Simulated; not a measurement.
# Electron scattering at the Σ9 (114) boundary in bcc Ta

Wanted: what the Σ9 (114) boundary in bcc Ta costs an interconnect.

Program: an electronic-structure code. Level of theory: plane-wave DFT, LDA, PAW files; relaxation of a bicrystal slab with its lowest layers held; PAW set soft_1, in the first sound run; inputs show where later runs differ. Results are calculated unless marked as measured.

### 1. Set-up

The cell holds 24 atoms: 24 Ta. Cell: a = 5.477 Å, b = 4.671 Å, c = 29.682 Å, α = 90.0°, β = 90.0°, γ = 64.8°. It derives from Ta. built on the (1 1 4) plane; 2 overlapping atoms removed and the grains opened by 0 Å. Vacuum lies along c.

### 2. Relaxing the bicrystal

The boundary is built by mirroring the lower grain in the boundary plane and removing any atoms that overlap. A thin bicrystal slab is relaxed first, with the lowest layers held and the upper grain free to shift and open.

Input file input.yaml:

```yaml
crystal:
  lattice:
    - [5.4766761838, 0.0, 0.0]
    - [1.9915186123, 4.2246489468, 0.0]
    - [0.0, 0.0, 29.6821005704]
  atoms:
    - { symbol: Ta, position: [0.4444444444, 0.7777777777, 0.1684516899] }
    - { symbol: Ta, position: [1.0, 0.4999999999, 0.1946769516] }
    - { symbol: Ta, position: [0.5555555555, 0.2222222222, 0.2209022134] }
    - { symbol: Ta, position: [0.1111111111, 0.9444444444, 0.2471274752] }
    - { symbol: Ta, position: [0.6666666666, 0.6666666666, 0.2733527369] }
    - { symbol: Ta, position: [0.2222222222, 0.3888888888, 0.2995779987] }
    - { symbol: Ta, position: [0.7777777778, 0.1111111111, 0.3258032604] }
    - { symbol: Ta, position: [0.3333333333, 0.8333333333, 0.3520285222] }
    - { symbol: Ta, position: [0.8888888889, 0.5555555555, 0.378253784] }
    - { symbol: Ta, position: [0.4444444444, 0.2777777778, 0.4044790457] }
    - { symbol: Ta, position: [0.0, 0.0, 0.4307043075] }
    - { symbol: Ta, position: [0.8888888889, 0.5555555555, 0.483154831] }
    - { symbol: Ta, position: [0.3333333333, 0.8333333333, 0.5093800928] }
    - { symbol: Ta, position: [0.7777777778, 0.1111111111, 0.5356053545] }
    - { symbol: Ta, position: [0.2222222222, 0.3888888888, 0.5618306163] }
    - { symbol: Ta, position: [0.6666666666, 0.6666666666, 0.5880558781] }
    - { symbol: Ta, position: [0.1111111111, 0.9444444444, 0.6142811398] }
    - { symbol: Ta, position: [0.5555555555, 0.2222222222, 0.6405064016] }
    - { symbol: Ta, position: [1.0, 0.4999999999, 0.6667316633] }
    - { symbol: Ta, position: [0.4444444444, 0.7777777777, 0.6929569251] }
    - { symbol: Ta, position: [0.8888888888, 0.0555555555, 0.7191821869] }
    - { symbol: Ta, position: [0.3333333333, 0.3333333332, 0.7454074486] }
    - { symbol: Ta, position: [0.7777777777, 0.611111111, 0.7716327104] }
    - { symbol: Ta, position: [0.2222222222, 0.8888888888, 0.7978579722] }
kpoints:
  mp_grid: { grid: [6, 6, 1] }
hamiltonian:
  xc: lda
  pseudopotentials: { kind: paw, paw: { folder: soft_1 }, xc_functional: pbe }
scf:
  occupations: { method: fermi_dirac, width: 0.1 }
relax:
  f_tol: 0.03
  max_steps: 80
  constraints: [{ sites: [0, 1, 2, 3] }]
```

The run is started by

```console
$ dft run input.yaml --threads 4 --pin off --max-ram 15360MiB --backend cpu --events-out ev --progress --plain --runs-dir out
```

Numbers of over 12 decimals in the logs are rounded to 6 here.

What it wrote:

```text
Engine: dft, aarch64-unknown-linux-gnu
Pseudopotentials: kind: paw
Pseudopotential: Ta, paw, valence charge 13, recommended cutoff 420 eV (normal), soft_1/Ta.paw
Functional definition: SPW92
  exchange = slater_x
  correlation = pw_c
Crystal: 24 atoms, lattice volume = 686.756 Å³
Basis set: ecut = 420 eV, 13437 PW (Γ)
Bands: 188, of which v1, the nominal top of the filled ones, is band 156 counted from 1 (155 counted from 0)
Symmetry: 2 space group operations
Space group: Cm (ITA 8), of the structure as read, at distance tolerance 8.8e-5 Å
k-points: 13 of 36 (time reversal used)
Non-local potential: Ta, projectors of the file, l = 0: 3, l = 1: 2, l = 2: 2, l = 3: 1
PAW form: soft (Blöchl's): semilocal exchange-correlation on the pseudo side does not see the compensation charge
PAW frozen core: Ta, regenerated for the run's functional, and the local potential with it (the file was generated under x = pbe(κ = 0.804, μ = 0.219515), c = pbe(β = 0.066725))
PAW one-centre angular grid: Ta, 590 points (default); XC on 64 Gauss nodes
Initial density: superposition of atomic densities (neutral atoms: chi_scale 0, normalization atom)
Initial wavefunctions: pseudopotential atomic-orbital guess
Functional: x = slater, c = lda
SCF iter   1: F=—  HF=-232403.187013 eV  |F-HF|=—  |Δ(HF+E_count)|=         —  Δρ=5.15e-2  dr2=3.39e2  ethr=3.10e-3  ⟨swp⟩=10.7  Hψ=12209  notcnv=0
preconditioner: auto → LDOS  [metal: Δε(μ)=0.032 eV  Ē_g=4.181 eV  σ=0.100 eV  W_gap=0.08  n_scr=148 (ndim 8)  ℏωp=15.5 eV  f_vac=0.277  D(μ)=22.90/eV (n_scr^D=164)  β→1.0]
SCF iter   2: F=—  HF=-232399.458125 eV  |F-HF|=—  |Δ(HF+E_count)|=    3.73e0  Δρ=5.62e-2  dr2=5.97e2  ethr=3.10e-3  ⟨swp⟩=16.8  Hψ=16032  notcnv=0  defer=21
SCF iter   3: F=—  HF=-232387.281555 eV  |F-HF|=—  |Δ(HF+E_count)|=    1.22e1  Δρ=1.08e-2  dr2=1.48e0  ethr=3.10e-3  ⟨swp⟩=15.8  Hψ=10589  notcnv=0  defer=12
SCF iter   4: F=—  HF=-232387.061195 eV  |F-HF|=—  |Δ(HF+E_count)|=   2.20e-1  Δρ=3.64e-3  dr2=3.15e-1  ethr=4.75e-4  ⟨swp⟩=4.0  Hψ=3833  notcnv=0  defer=13
SCF iter   5: F=—  HF=-232387.059376 eV  |F-HF|=—  |Δ(HF+E_count)|=   1.82e-3  Δρ=1.93e-3  dr2=4.89e-1  ethr=1.01e-4  ⟨swp⟩=2.2  Hψ=3516  notcnv=0  defer=5
SCF iter   6: F=—  HF=-232387.052677 eV  |F-HF|=—  |Δ(HF+E_count)|=   6.70e-3  Δρ=8.23e-4  dr2=9.57e-2  ethr=1.01e-4  ⟨swp⟩=1.1  Hψ=2440  notcnv=0  defer=4
SCF iter   7: F=—  HF=-232387.050609 eV  |F-HF|=—  |Δ(HF+E_count)|=   2.07e-3  Δρ=2.25e-4  dr2=3.03e-3  ethr=3.07e-5  ⟨swp⟩=1.4  Hψ=2445  notcnv=0  defer=4
SCF iter   8: F=—  HF=-232387.049786 eV  |F-HF|=—  |Δ(HF+E_count)|=   8.23e-4  Δρ=6.99e-5  dr2=2.23e-4  ethr=9.70e-7  ⟨swp⟩=2.5  Hψ=3450  notcnv=0  defer=4
SCF iter   9: F=—  HF=-232387.049781 eV  |F-HF|=—  |Δ(HF+E_count)|=   4.71e-6  Δρ=2.73e-5  dr2=2.70e-5  ethr=7.15e-8  ⟨swp⟩=2.1  Hψ=3499  notcnv=0  defer=4
SCF iter  10: F=-232387.049776 eV  HF=-232387.049781 eV  |F-HF|=4.88e-6  |Δ(HF+E_count)|=   1.85e-7  Δρ=1.09e-5  dr2=6.25e-6  ethr=7.21e-9  ⟨swp⟩=4.8  Hψ=7748  notcnv=0
SCF 1 converged in 10 iterations: F = -232387.049776 eV  dr2 = 6.25e-6
  greatest PAW one-centre occupation: 0.999 electrons in one spin orbital (limit 2), on the Ta atom at site 10 (counted from 0), in its partial waves of l = 0
relax step   1: F+E_penalty+E_count = -232387.04977607 eV  Δ(F+E_penalty+E_count) = +0.000e0 eV  max|allowed force component| = 2.615e0 eV/Å  Δτ_max = 0.0000 Å  (10 SCF iters, dr2 threshold 2.25e-5 eV, accepted)
Initial density: handed on by an earlier stage of this run
Initial wavefunctions: those handed on with the density
iter 1 solved again at ethr=9.93e-4 eV; its pass at ethr=3.10e-3 eV (dr2=3.10e0 eV) is discarded
SCF iter   1: F=—  HF=-232387.945310 eV  |F-HF|=—  |Δ(HF+E_count)|=         —  Δρ=8.56e-3  dr2=3.29e0  ethr=9.93e-4  ⟨swp⟩=2.8  Hψ=8118  notcnv=0  defer=7
preconditioner: auto → LDOS  [metal: Δε(μ)=0.006 eV  Ē_g=3.607 eV  σ=0.100 eV  W_gap=0.01  n_scr=148 (ndim 8)  ℏωp=15.5 eV  f_vac=0.288  D(μ)=31.65/eV (n_scr^D=280)  β→1.0]
SCF iter   2: F=—  HF=-232387.778487 eV  |F-HF|=—  |Δ(HF+E_count)|=   1.67e-1  Δρ=3.84e-3  dr2=3.87e-1  ethr=9.93e-4  ⟨swp⟩=4.2  Hψ=3700  notcnv=0  defer=9
SCF iter   3: F=—  HF=-232387.738305 eV  |F-HF|=—  |Δ(HF+E_count)|=   4.02e-2  Δρ=1.41e-3  dr2=5.75e-2  ethr=1.24e-4  ⟨swp⟩=2.2  Hψ=4684  notcnv=0  defer=5
SCF iter   4: F=—  HF=-232387.728549 eV  |F-HF|=—  |Δ(HF+E_count)|=   9.76e-3  Δρ=3.02e-4  dr2=3.15e-3  ethr=1.84e-5  ⟨swp⟩=2.8  Hψ=4181  notcnv=0  defer=5
SCF iter   5: F=—  HF=-232387.728268 eV  |F-HF|=—  |Δ(HF+E_count)|=   2.81e-4  Δρ=9.27e-5  dr2=2.29e-4  ethr=1.01e-6  ⟨swp⟩=2.0  Hψ=3382  notcnv=0  defer=5
SCF iter   6: F=-232387.728255 eV  HF=-232387.728262 eV  |F-HF|=7.71e-6  |Δ(HF+E_count)|=   5.70e-6  Δρ=2.91e-5  dr2=1.58e-5  ethr=3.21e-8  ⟨swp⟩=3.0  Hψ=8880  notcnv=0
SCF 2 converged in 6 iterations: F = -232387.728255 eV  dr2 = 1.58e-5
relax step   2: F+E_penalty+E_count = -232387.72825452 eV  Δ(F+E_penalty+E_count) = -6.785e-1 eV  max|allowed force component| = 8.362e-1 eV/Å  Δτ_max = 0.1949 Å  (6 SCF iters, dr2 threshold 1.00e-4 eV, accepted)
SCF iter   1: F=—  HF=-232388.390672 eV  |F-HF|=—  |Δ(HF+E_count)|=         —  Δρ=1.08e-2  dr2=1.03e1  ethr=3.10e-3  ⟨swp⟩=4.8  Hψ=4926  notcnv=0  defer=5
preconditioner: auto → LDOS  [metal: Δε(μ)=0.007 eV  Ē_g=3.659 eV  σ=0.100 eV  W_gap=0.02  n_scr=148 (ndim 8)  ℏωp=15.5 eV  f_vac=0.294  D(μ)=29.82/eV (n_scr^D=260)  β→1.0]
SCF iter   2: F=—  HF=-232388.182237 eV  |F-HF|=—  |Δ(HF+E_count)|=   2.08e-1  Δρ=4.42e-3  dr2=1.20e0  ethr=3.10e-3  ⟨swp⟩=2.0  Hψ=3044  notcnv=0  defer=6
SCF iter   3: F=—  HF=-232388.117606 eV  |F-HF|=—  |Δ(HF+E_count)|=   6.46e-2  Δρ=1.45e-3  dr2=1.49e-1  ethr=3.83e-4  ⟨swp⟩=2.1  Hψ=3529  notcnv=0  defer=6
SCF iter   4: F=—  HF=-232388.109966 eV  |F-HF|=—  |Δ(HF+E_count)|=   7.64e-3  Δρ=4.62e-4  dr2=1.14e-2  ethr=4.78e-5  ⟨swp⟩=2.0  Hψ=3909  notcnv=0  defer=6
SCF iter   5: F=—  HF=-232388.108525 eV  |F-HF|=—  |Δ(HF+E_count)|=   1.44e-3  Δρ=1.40e-4  dr2=3.35e-4  ethr=3.66e-6  ⟨swp⟩=2.2  Hψ=3417  notcnv=0  defer=6
SCF iter   6: F=—  HF=-232388.108471 eV  |F-HF|=—  |Δ(HF+E_count)|=   5.39e-5  Δρ=4.84e-5  dr2=8.13e-5  ethr=1.07e-7  ⟨swp⟩=2.8  Hψ=3753  notcnv=0  defer=6
SCF iter   7: F=-232388.108454 eV  HF=-232388.108469 eV  |F-HF|=1.44e-5  |Δ(HF+E_count)|=   2.27e-6  Δρ=3.29e-5  dr2=1.90e-5  ethr=1.40e-8  ⟨swp⟩=4.9  Hψ=8167  notcnv=0
SCF 3 converged in 7 iterations: F = -232388.108454 eV  dr2 = 1.90e-5
relax step   3: F+E_penalty+E_count = -232388.10845449 eV  Δ(F+E_penalty+E_count) = -3.802e-1 eV  max|allowed force component| = 3.220e-1 eV/Å  Δτ_max = 0.1944 Å  (7 SCF iters, dr2 threshold 4.37e-5 eV, accepted)
[... from here on, the SCF cycles and remarks between the steps are left out ...]
relax step   4: F+E_penalty+E_count = -232388.51691232 eV  Δ(F+E_penalty+E_count) = -4.085e-1 eV  max|allowed force component| = 2.398e-1 eV/Å  Δτ_max = 0.2000 Å  (7 SCF iters, dr2 threshold 1.06e-5 eV, accepted)
relax step   5: F+E_penalty+E_count = -232388.84220170 eV  Δ(F+E_penalty+E_count) = -3.253e-1 eV  max|allowed force component| = 2.147e-1 eV/Å  Δτ_max = 0.2000 Å  (7 SCF iters, dr2 threshold 8.53e-6 eV, accepted)
relax step   6: F+E_penalty+E_count = -232389.11268307 eV  Δ(F+E_penalty+E_count) = -2.705e-1 eV  max|allowed force component| = 1.949e-1 eV/Å  Δτ_max = 0.2000 Å  (7 SCF iters, dr2 threshold 2.56e-5 eV, accepted)
relax step   7: F+E_penalty+E_count = -232389.30894073 eV  Δ(F+E_penalty+E_count) = -1.963e-1 eV  max|allowed force component| = 1.476e-1 eV/Å  Δτ_max = 0.1945 Å  (7 SCF iters, dr2 threshold 3.04e-5 eV, accepted)
relax step   8: F+E_penalty+E_count = -232389.37639364 eV  Δ(F+E_penalty+E_count) = -6.745e-2 eV  max|allowed force component| = 2.844e-1 eV/Å  Δτ_max = 0.2000 Å  (7 SCF iters, dr2 threshold 1.25e-5 eV, accepted)
relax step   9: F+E_penalty+E_count = -232389.36890229 eV  Δ(F+E_penalty+E_count) = +7.491e-3 eV  max|allowed force component| = 3.588e-1 eV/Å  Δτ_max = 0.1188 Å  (6 SCF iters, dr2 threshold 4.64e-5 eV, rejected (line search))
relax step  10: F+E_penalty+E_count = -232389.39250615 eV  Δ(F+E_penalty+E_count) = -1.611e-2 eV  max|allowed force component| = 5.013e-2 eV/Å  Δτ_max = 0.0594 Å  (8 SCF iters, accepted)
relax step  11: F+E_penalty+E_count = -232389.39408010 eV  Δ(F+E_penalty+E_count) = -1.574e-3 eV  max|allowed force component| = 4.754e-2 eV/Å  Δτ_max = 0.0221 Å  (7 SCF iters, accepted)
SCF iter   1: F=—  HF=-232389.396767 eV  |F-HF|=—  |Δ(HF+E_count)|=         —  Δρ=8.68e-4  dr2=1.04e-1  ethr=2.78e-4  ⟨swp⟩=2.0  Hψ=3180  notcnv=0  defer=5
preconditioner: auto → LDOS  [metal: Δε(μ)=0.015 eV  Ē_g=3.808 eV  σ=0.100 eV  W_gap=0.04  n_scr=148 (ndim 8)  ℏωp=15.5 eV  f_vac=0.328  D(μ)=28.35/eV (n_scr^D=234)  β→1.0]
SCF iter   2: F=—  HF=-232389.395331 eV  |F-HF|=—  |Δ(HF+E_count)|=   1.44e-3  Δρ=2.64e-4  dr2=2.14e-3  ethr=3.33e-5  ⟨swp⟩=1.0  Hψ=2821  notcnv=0  defer=5
SCF iter   3: F=—  HF=-232389.395260 eV  |F-HF|=—  |Δ(HF+E_count)|=   7.05e-5  Δρ=1.71e-4  dr2=1.00e-3  ethr=6.84e-7  ⟨swp⟩=2.1  Hψ=4170  notcnv=0  defer=5
SCF iter   4: F=—  HF=-232389.395140 eV  |F-HF|=—  |Δ(HF+E_count)|=   1.21e-4  Δρ=2.59e-5  dr2=1.30e-5  ethr=3.20e-7  ⟨swp⟩=2.0  Hψ=3441  notcnv=0  defer=5
SCF iter   5: F=—  HF=-232389.394463 eV  |F-HF|=—  |Δ(HF+E_count)|=   6.76e-4  Δρ=9.90e-6  dr2=2.05e-6  ethr=4.17e-9  ⟨swp⟩=3.0  Hψ=4849  notcnv=0  defer=5
SCF iter   6: F=—  HF=-232389.394463 eV  |F-HF|=—  |Δ(HF+E_count)|=   2.55e-8  Δρ=3.22e-6  dr2=1.97e-7  ethr=6.58e-10  ⟨swp⟩=2.2  Hψ=3547  notcnv=0  defer=5
SCF iter   7: F=-232389.394463 eV  HF=-232389.394463 eV  |F-HF|=1.11e-8  |Δ(HF+E_count)|=   3.30e-8  Δρ=8.27e-7  dr2=1.78e-8  ethr=3.21e-11  ⟨swp⟩=5.0  Hψ=8877  notcnv=0
SCF 12 converged in 7 iterations: F = -232389.394463 eV  dr2 = 1.78e-8
relax step  12: F+E_penalty+E_count = -232389.39446328 eV  Δ(F+E_penalty+E_count) = -3.832e-4 eV  max|allowed force component| = 1.003e-2 eV/Å  Δτ_max = 0.0118 Å  (7 SCF iters, accepted)
SCF converged after 7 iterations
Free energy (F): -232389.394463 eV
Harris-Foulkes:  -232389.394463 eV  (|F-HF|=1.11e-8)
Internal energy: -232388.459506 eV  (E = F + TS)
E sigma→0 (E₀):  -232388.926985 eV
Entropy (-TS):   -0.934957 eV (-38.957 meV/atom)
Fermi energy:    10.173953 eV
--- Per-component energies (eV) ---
  E_band       = -5166.581530
  E_kinetic    = 9471.613494
  E_local      = -292274.533545  (includes V_loc(G=0)·N_el)
  E_nonlocal   = -140.609649
  E_hartree    = 142986.081975
  E_xc         = -7642.968219
  E_vxc        = -5615.525754  (∫ρ·V_xc dr)
  E_paw        = -193383.784556  (= ΣΔE_a)
  E_vpaw       = -2579.756520  (= ΣTr[D̂ρ^β])
  E_aug_tail   = 0.002430  (compensation charges beyond the density's cutoff)
  E_ewald      = 108589.522634
  E_core_change = 6.215930  (= ΣΔE_core)
  E_smearing   = -0.934957  (= −TS)
  E_closure    = 0.000000  (closes the sum)
  Σ components = -232389.394463   (vs F -232389.394463, Δ=0.00e0)
--- Forces (eV/Å), atoms counted from 1 ---
  atom   1  Ta    -0.22377106     0.10548669     2.61523804
  atom   2  Ta     0.01375228    -0.00648289     0.30977801
  atom   3  Ta    -0.22529513     0.10620514    -1.30656353
  atom   4  Ta     0.43412852    -0.20465015    -1.61712077
  atom   5  Ta     0.00261361    -0.00123207     0.00182605
  atom   6  Ta    -0.00242809     0.00114461    -0.00532958
  atom   7  Ta     0.00103256    -0.00048675     0.00252199
  atom   8  Ta     0.00312618    -0.00147369    -0.00205867
  atom   9  Ta     0.00515836    -0.00243168     0.00186178
  atom  10  Ta    -0.00194957     0.00091904    -0.00378182
  atom  11  Ta    -0.00542996     0.00255971     0.01002510
  atom  12  Ta    -0.00118857     0.00056030    -0.00473358
  atom  13  Ta    -0.00437884     0.00206421    -0.00303442
  atom  14  Ta     0.00530341    -0.00250005    -0.00605925
  atom  15  Ta    -0.00093502     0.00044077    -0.00022459
  atom  16  Ta     0.00206118    -0.00097165    -0.00305325
  atom  17  Ta     0.00133040    -0.00062715    -0.00144623
  atom  18  Ta    -0.00279057     0.00131549    -0.00135548
  atom  19  Ta     0.00123925    -0.00058419     0.00197185
  atom  20  Ta    -0.00379750     0.00179016     0.00006431
  atom  21  Ta    -0.00351751     0.00165817     0.00141712
  atom  22  Ta    -0.00186507     0.00087920     0.00571960
  atom  23  Ta     0.00211922    -0.00099901     0.00096429
  atom  24  Ta     0.00547962    -0.00258312     0.00338901
  max |Σ_I F_I| component: 1.60e-5 eV/Å
--- Relaxed structure (12 steps of the walk, 11 accepted, 0 SCFs on fresh bases) ---
  F+E_penalty+E_count = -232389.39446328 eV   max|allowed force component| = 1.003e-2 eV/Å
  atoms:
    - { symbol: Ta, position: [0.4444444444, 0.7777777778, 0.1684516899] }
    - { symbol: Ta, position: [1.0, 0.500000, 0.194677] }
    - { symbol: Ta, position: [0.555556, 0.222222, 0.220902] }
    - { symbol: Ta, position: [0.111111, 0.944444, 0.247127] }
    - { symbol: Ta, position: [0.667552, 0.666224, 0.268811] }
    - { symbol: Ta, position: [0.224017, 0.387992, 0.295504] }
    - { symbol: Ta, position: [0.769134, 0.115433, 0.322419] }
    - { symbol: Ta, position: [0.347494, 0.826253, 0.347701] }
    - { symbol: Ta, position: [0.889238, 0.555381, 0.367371] }
    - { symbol: Ta, position: [0.425214, 0.287393, 0.412199] }
    - { symbol: Ta, position: [-0.00266106, 0.00133053, 0.412850] }
    - { symbol: Ta, position: [0.891854, 0.554073, 0.458189] }
    - { symbol: Ta, position: [0.347783, 0.826108, 0.478496] }
    - { symbol: Ta, position: [0.777833, 0.111084, 0.504221] }
    - { symbol: Ta, position: [0.232557, 0.383722, 0.530015] }
    - { symbol: Ta, position: [0.677262, 0.661369, 0.554951] }
    - { symbol: Ta, position: [0.120234, 0.939883, 0.579668] }
    - { symbol: Ta, position: [0.558827, 0.220587, 0.605033] }
    - { symbol: Ta, position: [0.998992, 0.500504, 0.631543] }
    - { symbol: Ta, position: [0.438677, 0.780662, 0.657991] }
    - { symbol: Ta, position: [0.885453, 0.057273, 0.681800] }
    - { symbol: Ta, position: [0.327924, 0.336038, 0.707905] }
    - { symbol: Ta, position: [0.770937, 0.614531, 0.729221] }
    - { symbol: Ta, position: [0.204081, 0.897959, 0.749913] }
```

The job ended after 9.8 min (4 threads of Arm Neoverse V1, shared host; peak memory 2.9 GiB).

Step by step:

```csv
step,energy less that of the first step (eV),largest force component (eV/Å)
1,0.0000,2.6146
2,-0.6785,0.8362
3,-1.0587,0.3220
4,-1.4671,0.2398
5,-1.7924,0.2147
6,-2.0629,0.1949
7,-2.2592,0.1476
8,-2.3266,0.2844
9,-2.3191,0.3588
10,-2.3427,0.0501
11,-2.3443,0.0475
12,-2.3447,0.0100
```

Relaxation step 9 was tried and not accepted.

Forces are held to the 2 operations that the run works with; a distortion that breaks them can't arise in this run.

The atoms that moved most (Å):

```
atom      dx      dy      dz  length
Ta24  -0.081   0.038  -1.423   1.426
Ta23  -0.031   0.014  -1.259   1.259
Ta22  -0.024   0.011  -1.113   1.113
Ta21  -0.015   0.007  -1.110   1.110
Ta18   0.015  -0.007  -1.053   1.053
Ta19  -0.005   0.002  -1.044   1.044
Ta20  -0.026   0.012  -1.038   1.038
Ta17   0.041  -0.019  -1.027   1.028
```

This step gave:

```yaml
free_energy: -232389.3945 eV
energy_at_zero_smearing: -232388.9270 eV
fermi_energy: 10.17 eV
```

The largest force component on a free atom ends at 0.010 eV/Å, under the tolerance of 0.03, after 12 steps.

(Continued in part 2 of 3.)

[Logs are printed without paths, hosts, clocks, repeated set-up lines and the standing remarks that a program may print on its own settings, such as how far it seeks lower states.]

[Hosts, paths, dates, database ids (printed as entryN), source tags and the programs' standing remarks are cut or masked in the printed files.]
